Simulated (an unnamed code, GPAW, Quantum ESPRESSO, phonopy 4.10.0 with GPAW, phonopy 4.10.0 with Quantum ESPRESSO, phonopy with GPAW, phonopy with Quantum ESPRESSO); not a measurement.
## NaH3Pb (Pm-3m): converging finite-displacement phonons

Aim: how the phonons of NaH3Pb (Pm-3m) from displaced cells move with one setting.

Program: Quantum ESPRESSO 7.5. Level of theory: DFT PBE, scalar-relativistic, plane waves, JTH PAW pseudopotentials (first level). Results are calculated unless marked as measured.

This is a report of a sequence of runs, with most program output left out.

The structure was built from a prototype and need not be the compound's stable phase.

**1. Set-up**

Symmetry: Pm-3m, No. 221, cubic system. Conventional cell: a = 4.978 Å, b = 4.978 Å, c = 4.978 Å, α = 90.00°, β = 90.00°, γ = 90.00°. Na has 12 H at 3.52 Å nearest. Pb has 6 H at 2.49 Å nearest. Nearest to H lie 2 Pb at 2.49 Å. Farther neighbours are not listed.

As a file:

```cif
data_structure
_symmetry_space_group_name_H-M 'P 1'
_symmetry_Int_Tables_number 1
_cell_length_a 4.9784
_cell_length_b 4.9784
_cell_length_c 4.9784
_cell_angle_alpha 90.000
_cell_angle_beta 90.000
_cell_angle_gamma 90.000
_cell_volume 123.39
loop_
_atom_site_label
_atom_site_type_symbol
_atom_site_fract_x
_atom_site_fract_y
_atom_site_fract_z
_atom_site_occupancy
Na1 Na 0.00000 0.00000 0.00000 1
Pb2 Pb 0.50000 0.50000 0.50000 1
H3 H 0.50000 0.50000 0.00000 1
H4 H 0.50000 0.00000 0.50000 1
H5 H 0.00000 0.50000 0.50000 1
```

**2. A first look**

A cheap run with smearing and empty bands tells whether the crystal has a gap, which sets the smearing width and the k meshes later on.

This step: DFT PBE, scalar-relativistic, plane waves, PAW; PAW set soft_1 (unnamed code).

input.yaml

```yaml
crystal:
  lattice:
    - [4.9784, 0.0, 0.0]
    - [0.0, 4.9784, 0.0]
    - [0.0, 0.0, 4.9784]
  atoms:
    - { symbol: Na, position: [0.0, 0.0, 0.0] }
    - { symbol: Pb, position: [0.5, 0.5, 0.5] }
    - { symbol: H, position: [0.5, 0.5, 0.0] }
    - { symbol: H, position: [0.5, 0.0, 0.5] }
    - { symbol: H, position: [0.0, 0.5, 0.5] }
kpoints:
  mp_grid: { grid: [4, 4, 4] }
hamiltonian:
  xc: pbe
  pseudopotentials: { kind: paw, paw: { folder: soft_1 } }
scf:
  occupations: { method: gaussian, width: 0.1 }
output:
  forces: true
  stress: true
  eigenvalues: true
```

Run with:

```console
> dft run input.yaml --threads 4 --pin off --max-ram 9216MiB --backend cpu --events-out ev --progress --plain --runs-dir out
```

Run time: 1.2 s. Hardware: 4 threads of Arm Neoverse V1, shared host; peak memory 0.34 GiB.

Numbers from this step:

| Quantity | Value |
| --- | --- |
| pressure | -4.164 GPa |
| gap on the k-mesh | 1.174 eV |
| volume per atom | 24.68 Å³ |

A gap of 1.2 eV opens on this mesh, so the crystal is taken as an insulator; the start stands at -4.2 GPa.

**3. Relaxing the cell, Quantum ESPRESSO PBE**

A level has its own equilibrium cell, which is sought here; levels that aren't relaxed below take the first one's cell. Plane waves with JTH PAW potentials: the basis doesn't move with the atoms and converges with the cutoff.

This step: DFT PBE, scalar-relativistic, plane waves, JTH PAW pseudopotentials (Quantum ESPRESSO 7.5).

relax.py

```python
import os
import numpy as np
from ase.io import read, write
from ase.calculators.espresso import Espresso, EspressoProfile
from ase.constraints import FixSymmetry
from ase.optimize import BFGS
from ase.filters import FrechetCellFilter

def calculator(label):
    return Espresso(profile=EspressoProfile(command='mpirun -n 4 pw.x -nk 4', pseudo_dir=os.path.abspath('pseudo')), directory=label,
                    pseudopotentials={'Na': 'Na.upf', 'Pb': 'Pb.upf', 'H': 'H.upf'}, kpts=(6, 6, 6),
                    input_data=dict(ecutwfc=68.0, ecutrho=340.0, occupations='smearing', smearing='gaussian', degauss=0.002, conv_thr=1e-10,
                                    mixing_beta=0.7, electron_maxstep=200, tprnfor=True, tstress=True, disk_io='none'))

atoms = read('POSCAR')
atoms.set_constraint(FixSymmetry(atoms, symprec=1e-3))
atoms.calc = calculator('relax')
opt = BFGS(FrechetCellFilter(atoms), trajectory='relax.traj')
if not opt.run(fmax=0.002, steps=80):
    raise RuntimeError('relaxation not converged')
print('cell', atoms.cell.cellpar().round(4), 'volume per atom', round(atoms.get_volume() / len(atoms), 4))
```

POSCAR

```
Na Pb H 
 1.0000000000000000
     4.9783999999999997    0.0000000000000000    0.0000000000000000
     0.0000000000000000    4.9783999999999997    0.0000000000000000
     0.0000000000000000    0.0000000000000000    4.9783999999999997
 Na  Pb  H  
   1   1   3
Direct
  0.0000000000000000  0.0000000000000000  0.0000000000000000
  0.5000000000000000  0.5000000000000000  0.5000000000000000
  0.5000000000000000  0.5000000000000000  0.0000000000000000
  0.5000000000000000  0.0000000000000000  0.5000000000000000
  0.0000000000000000  0.5000000000000000  0.5000000000000000
```

Run with:

```console
> python relax.py
```

The steps of the relaxation:

| step | energy less that of the first step (eV) | volume (Å³) |
| --- | --- | --- |
| 1 | 0.0000 | 123.39 |
| 2 | -0.0200 | 122.67 |
| 3 | -0.3649 | 108.80 |
| 4 | -0.5651 | 96.49 |
| 5 | -0.5996 | 88.66 |
| 6 | -0.6007 | 89.92 |
| 7 | -0.6008 | 89.83 |

| conventional cell, symmetrised | before | after | change |
| --- | --- | --- | --- |
| a (Å) | 4.978 | 4.479 | -10.0 % |
| b (Å) | 4.978 | 4.479 | -10.0 % |
| c (Å) | 4.978 | 4.479 | -10.0 % |
| volume (Å³/atom) | 24.68 | 17.97 | -27.2 % |

Final coordinates:

```
Na Pb H
1.0
     4.47857    0.00000    0.00000
     0.00000    4.47857    0.00000
     0.00000    0.00000    4.47857
Na Pb H
1 1 3
Direct
  0.00000 0.00000 0.00000
  0.50000 0.50000 0.50000
  0.50000 0.50000 0.00000
  0.50000 0.00000 0.50000
  0.00000 0.50000 0.50000
```

Worked out from the results:

| Property | Result |
| --- | --- |
| volume per atom | 17.97 Å³ |

The cutoff is raised for this step, since the stress converges more slowly than the forces and a low one would shrink the cell.

**4. Displaced cells, Quantum ESPRESSO PBE (own cell)**

At the zone centre all cells move alike, so single atoms of the unit cell are moved, by 0.02 Å along the few directions that symmetry leaves unlike. A plane-wave run of another program serves as the yardstick of the series.

forces.py

```python
import os
import numpy as np
from ase.io import read, write
from ase.calculators.espresso import Espresso, EspressoProfile
from glob import glob

def calculator(label):
    return Espresso(profile=EspressoProfile(command='mpirun -n 4 pw.x -nk 4', pseudo_dir=os.path.abspath('pseudo')), directory=label,
                    pseudopotentials={'Na': 'Na.upf', 'Pb': 'Pb.upf', 'H': 'H.upf'}, kpts=(6, 6, 6),
                    input_data=dict(ecutwfc=50.0, ecutrho=250.0, occupations='smearing', smearing='gaussian', degauss=0.002, conv_thr=1e-10,
                                    mixing_beta=0.7, electron_maxstep=200, tprnfor=True, tstress=False, disk_io='none'))

forces = []
for name in sorted(glob('POSCAR-*')):
    atoms = read(name, format='vasp')
    atoms.calc = calculator(name.replace('POSCAR', 'disp'))
    forces.append(atoms.get_forces())
    print(name, 'energy', round(atoms.get_potential_energy(), 6), 'eV  largest force', round(float(abs(forces[-1]).max()), 5), 'eV/A', flush=True)
np.save('forces.npy', np.array(forces))
```

POSCAR

```
Na Pb H 
 1.0000000000000000
     4.4785746000000008    0.0000000000000000    0.0000000000000000
     0.0000000000000000    4.4785746000000008    0.0000000000000000
     0.0000000000000000    0.0000000000000000    4.4785746000000008
 Na  Pb  H  
   1   1   3
Direct
  0.0000000000000000  0.0000000000000000  0.0000000000000000
  0.5000000000000000  0.5000000000000000  0.5000000000000000
  0.5000000000000000  0.5000000000000000  0.0000000000000000
  0.5000000000000000  0.0000000000000000  0.5000000000000000
  0.0000000000000000  0.5000000000000000  0.5000000000000000
```

displace.py

```python
import phonopy
from phonopy.interface.calculator import read_crystal_structure, write_supercells_with_displacements

cell, info = read_crystal_structure('POSCAR', interface_mode='vasp')
ph = phonopy.Phonopy(cell, supercell_matrix=[1, 1, 1], primitive_matrix='P')
ph.generate_displacements(distance=0.02)
write_supercells_with_displacements('vasp', ph.supercell, ph.supercells_with_displacements)
ph.save('phonopy_disp.yaml')
print(len(ph.supercells_with_displacements), 'displaced supercells of', len(ph.supercell), 'atoms')
```

Run with:

```console
> python displace.py
> python forces.py
```

The largest force components lie between 0.0093 and 0.027 eV/Å. The forces are taken at 50 Ry, well under the cutoff of the relaxation, so they carry a larger basis error.

**5. From forces to phonons, Quantum ESPRESSO PBE (own cell)**

Forces over shifts give the constants, symmetry fills in the rest, and the drift of the forces is removed so that the acoustic modes vanish at Γ.

phonons.py

```python
import numpy as np
import phonopy

ph = phonopy.load('phonopy_disp.yaml', produce_fc=False, is_nac=False)
f = np.load('forces.npy')
ph.forces = f - f.mean(axis=1, keepdims=True)
ph.produce_force_constants()
ph.symmetrize_force_constants()
ph.run_qpoints([[0, 0, 0]])
print('THz', np.round(ph.qpoints.frequencies[0], 3))
ph.set_irreps([0, 0, 0], degeneracy_tolerance=0.05)
ph.show_irreps()
```

Run with:

```console
> python phonons.py
```

Numbers from this step:

```yaml
highest_optical_zone_centre_mode_no_lo_to_term: 285.5 cm⁻¹
lowest_optical_zone_centre_mode: -677.6 cm⁻¹
```

No LO-TO term; unit eigenvectors of the mass-weighted matrix. Modes at Γ, with each element's share of the kinetic energy (negative means imaginary):

| mode | frequency (cm⁻¹) | symmetry | Na % | Pb % | H % |
| --- | --- | --- | --- | --- | --- |
| 1 | -677.6 | T1u | 0 | 0 | 100 |
| 2 | -677.6 | T1u | 0 | 0 | 100 |
| 3 | -677.6 | T1u | 0 | 0 | 100 |
| 4 | -120.6 | T1u | 79 | 6 | 15 |
| 5 | -120.6 | T1u | 79 | 6 | 15 |
| 6 | -120.6 | T1u | 79 | 6 | 15 |
| 7 | 0.0 | T1u | 10 | 89 | 1 |
| 8 | 0.0 | T1u | 10 | 89 | 1 |
| 9 | 0.0 | T1u | 10 | 89 | 1 |
| 10 | 130.2 | T2u | 0 | 0 | 100 |
| 11 | 130.2 | T2u | 0 | 0 | 100 |
| 12 | 130.2 | T2u | 0 | 0 | 100 |
| 13 | 285.5 | T1u | 11 | 4 | 84 |
| 14 | 285.5 | T1u | 11 | 4 | 84 |
| 15 | 285.5 | T1u | 11 | 4 | 84 |

Displacements in mode 3 (-677.6 cm⁻¹), the largest set to 1:
```
Na1  0.01  0.00  0.00
Pb2  0.00  0.00  0.00
H3  -0.12  0.00  0.00
H4  -0.12  0.00  0.00
H5   1.00  0.00  0.00
```

Displacements in mode 11 (130.2 cm⁻¹), the largest set to 1:
```
Na1  0.00  0.00  0.00
Pb2  0.00  0.00  0.00
H3  -0.02  0.11  0.00
H4   0.02  0.00 -1.00
H5   0.00 -0.11  1.00
```

The lowest optical mode at Γ is imaginary, 678i cm⁻¹.

**6. Displaced cells, cutoff 800 eV**

The cutoff sets the plane-wave basis or, with atomic orbitals, the real-space grid on which the energy ripples as atoms move; second derivatives magnify both errors, so it is scanned. Plane waves don't move with the atoms and converge with the cutoff; the PAW setups add fixed atomic parts.

This step: DFT PBE, scalar-relativistic, plane waves, GPAW PAW setups (GPAW 26.7.0).

forces.py

```python
import os
import numpy as np
from ase.io import read, write
from gpaw import GPAW, PW, FermiDirac
from glob import glob
from ase.parallel import parprint, world

def calculator(label):
    return GPAW(mode=PW(800), xc='PBE', kpts={'size': (6, 6, 6), 'gamma': True}, occupations=FermiDirac(0.01),
                convergence={'forces': 1e-4, 'density': 1e-7}, maxiter=200, txt=label + '.txt')

forces = []
for name in sorted(glob('POSCAR-*')):
    atoms = read(name, format='vasp')
    atoms.calc = calculator(name.replace('POSCAR', 'disp'))
    forces.append(atoms.get_forces())
    parprint(name, 'energy', round(atoms.get_potential_energy(), 6), 'eV  largest force', round(float(abs(forces[-1]).max()), 5), 'eV/A', flush=True)
if world.rank == 0:
    np.save('forces.npy', np.array(forces))
```

POSCAR is that of step 4.

displace.py is that of step 4.

Run with:

```console
> python displace.py
> mpirun -n 4 gpaw python forces.py
```

The largest force components lie between 0.0092 and 0.031 eV/Å.

**7. From forces to phonons, cutoff 800 eV**

phonons.py is that of step 5.

Run with:

```console
> python phonons.py
```

The highest optical mode goes from 285.5 cm⁻¹ in the first run to 287.8 cm⁻¹ in the same cell.

**8. The two compared: Quantum ESPRESSO PBE JTH PAW 50 (own cell) and GPAW PBE 800**

Both runs label their modes, so like is set beside like.

Numbers from this step:

* root-mean-square difference: 25.43 cm⁻¹
* largest difference: 50.61 cm⁻¹

Optical modes, paired by symmetry label. Frequencies side by side, by row:

| q (reciprocal lattice) | mode | Quantum ESPRESSO PBE JTH PAW 50 (own cell) (cm⁻¹) | GPAW PBE 800 (cm⁻¹) |
| --- | --- | --- | --- |
| 0 0 0 | 1 | -677.6 | -728.3 |
| 0 0 0 | 2 | -677.6 | -728.3 |
| 0 0 0 | 3 | -677.6 | -728.3 |
| 0 0 0 | 4 | -120.6 | -120.2 |
| 0 0 0 | 5 | -120.6 | -120.2 |
| 0 0 0 | 6 | -120.6 | -120.2 |
| 0 0 0 | 10 | 130.2 | 134.8 |
| 0 0 0 | 11 | 130.2 | 134.8 |
| 0 0 0 | 12 | 130.2 | 134.8 |
| 0 0 0 | 13 | 285.5 | 287.8 |
| 0 0 0 | 14 | 285.5 | 287.8 |
| 0 0 0 | 15 | 285.5 | 287.8 |

The largest difference on the solved modes is 50.6 cm⁻¹, 7.5 % of the first level's largest frequency in size, on a mode that goes from 678i to 728i cm⁻¹.

**9. Displaced cells, cutoff 200 eV**

Edit forces.py of step 6 so:

```diff
@@ -8,3 +8,3 @@
 def calculator(label):
-    return GPAW(mode=PW(800), xc='PBE', kpts={'size': (6, 6, 6), 'gamma': True}, occupations=FermiDirac(0.01),
+    return GPAW(mode=PW(200), xc='PBE', kpts={'size': (6, 6, 6), 'gamma': True}, occupations=FermiDirac(0.01),
                 convergence={'forces': 1e-4, 'density': 1e-7}, maxiter=200, txt=label + '.txt')
```

POSCAR is that of step 6.

displace.py is that of step 6.

Run with:

```console
> python displace.py
> mpirun -n 4 gpaw python forces.py
```

The largest force components lie between 0.0075 and 0.027 eV/Å. The forces don't sum to zero: up to 0.0078 eV/Å is left over, a ripple of the grid that the frequencies inherit.

**10. Force constants by phonopy, cutoff 200 eV**

phonons.py is that of step 7.

Run with:

```console
> python phonons.py
```

The highest optical mode goes from 286 cm⁻¹ in the first run to 332 cm⁻¹ in the same cell.

**11. The two compared: Quantum ESPRESSO PBE JTH PAW 50 (own cell) and GPAW PBE 200**

Numbers from this step:

```
root-mean-square difference : 111.3 cm⁻¹
largest difference          : 202.1 cm⁻¹
```

Optical modes, paired by symmetry label. Frequencies side by side, by row:

| q (reciprocal lattice) | mode | Quantum ESPRESSO PBE JTH PAW 50 (own cell) (cm⁻¹) | GPAW PBE 200 (cm⁻¹) |
| --- | --- | --- | --- |
| 0 0 0 | 1 | -677.6 | -737.9 |
| 0 0 0 | 2 | -677.6 | -737.9 |
| 0 0 0 | 3 | -677.6 | -737.9 |
| 0 0 0 | 4 | -120.6 | -130.8 |
| 0 0 0 | 5 | -120.6 | -130.8 |
| 0 0 0 | 6 | -120.6 | -130.8 |
| 0 0 0 | 10 | 130.2 | 332.3 |
| 0 0 0 | 11 | 130.2 | 332.3 |
| 0 0 0 | 12 | 130.2 | 332.3 |
| 0 0 0 | 13 | 285.5 | 215.1 |
| 0 0 0 | 14 | 285.5 | 215.1 |
| 0 0 0 | 15 | 285.5 | 215.1 |

The largest difference on the solved modes is 202.1 cm⁻¹, 30 % of the first level's largest frequency in size, on a mode that goes from 130 to 332 cm⁻¹.

**12. Forces on displaced atoms, cutoff 300 eV**

Edit forces.py of step 9 so:

```diff
@@ -8,3 +8,3 @@
 def calculator(label):
-    return GPAW(mode=PW(200), xc='PBE', kpts={'size': (6, 6, 6), 'gamma': True}, occupations=FermiDirac(0.01),
+    return GPAW(mode=PW(300), xc='PBE', kpts={'size': (6, 6, 6), 'gamma': True}, occupations=FermiDirac(0.01),
                 convergence={'forces': 1e-4, 'density': 1e-7}, maxiter=200, txt=label + '.txt')
```

POSCAR is that of step 9.

displace.py is that of step 9.

Run with:

```console
> python displace.py
> mpirun -n 4 gpaw python forces.py
```

The largest force components lie between 0.0091 and 0.033 eV/Å.

**13. From forces to phonons, cutoff 300 eV**

phonons.py is that of step 10.

Run with:

```console
> python phonons.py
```

The highest optical mode goes from 286 cm⁻¹ in the first run to 275 cm⁻¹ in the same cell.

**14. The two compared: Quantum ESPRESSO PBE JTH PAW 50 (own cell) and GPAW PBE 300**

Worked out from the results:

* root-mean-square difference: 45.97 cm⁻¹
* largest difference: 83.93 cm⁻¹

Optical modes, paired by symmetry label. Frequencies side by side, by row:

| q (reciprocal lattice) | mode | Quantum ESPRESSO PBE JTH PAW 50 (own cell) (cm⁻¹) | GPAW PBE 300 (cm⁻¹) |
| --- | --- | --- | --- |
| 0 0 0 | 1 | -677.6 | -761.6 |
| 0 0 0 | 2 | -677.6 | -761.6 |
| 0 0 0 | 3 | -677.6 | -761.6 |
| 0 0 0 | 4 | -120.6 | -122 |
| 0 0 0 | 5 | -120.6 | -122 |
| 0 0 0 | 6 | -120.6 | -122 |
| 0 0 0 | 10 | 130.2 | 94.13 |
| 0 0 0 | 11 | 130.2 | 94.13 |
| 0 0 0 | 12 | 130.2 | 94.13 |
| 0 0 0 | 13 | 285.5 | 275.4 |
| 0 0 0 | 14 | 285.5 | 275.4 |
| 0 0 0 | 15 | 285.5 | 275.4 |

The largest difference on the solved modes is 83.9 cm⁻¹, 12 % of the first level's largest frequency in size, on a mode that goes from 678i to 762i cm⁻¹.

**15. Displaced cells, cutoff 400 eV**

Edit forces.py of step 12 so:

```diff
@@ -8,3 +8,3 @@
 def calculator(label):
-    return GPAW(mode=PW(300), xc='PBE', kpts={'size': (6, 6, 6), 'gamma': True}, occupations=FermiDirac(0.01),
+    return GPAW(mode=PW(400), xc='PBE', kpts={'size': (6, 6, 6), 'gamma': True}, occupations=FermiDirac(0.01),
                 convergence={'forces': 1e-4, 'density': 1e-7}, maxiter=200, txt=label + '.txt')
```

POSCAR is that of step 12.

displace.py is that of step 12.

Run with:

```console
> python displace.py
> mpirun -n 4 gpaw python forces.py
```

The largest force components lie between 0.0091 and 0.031 eV/Å.

**16. Force constants by phonopy, cutoff 400 eV**

phonons.py is that of step 13.

Run with:

```console
> python phonons.py
```

The highest optical mode goes from 285.5 cm⁻¹ in the first run to 287.9 cm⁻¹ in the same cell.

**17. The two compared: Quantum ESPRESSO PBE JTH PAW 50 (own cell) and GPAW PBE 400**

Numbers from this step:

```
root-mean-square difference : 22.98 cm⁻¹
largest difference          : 43.19 cm⁻¹
```

(Part 1 of 2 ends here.)

[Host names and launcher messages were left out of these logs when they were recorded.]

[Logs are printed without paths, hosts, clocks, repeated set-up lines and the standing remarks that a program may print on its own settings, such as how far it seeks lower states.]

[Hosts, paths, dates, database ids (printed as entryN), source tags and the programs' standing remarks are cut or masked in the printed files.]
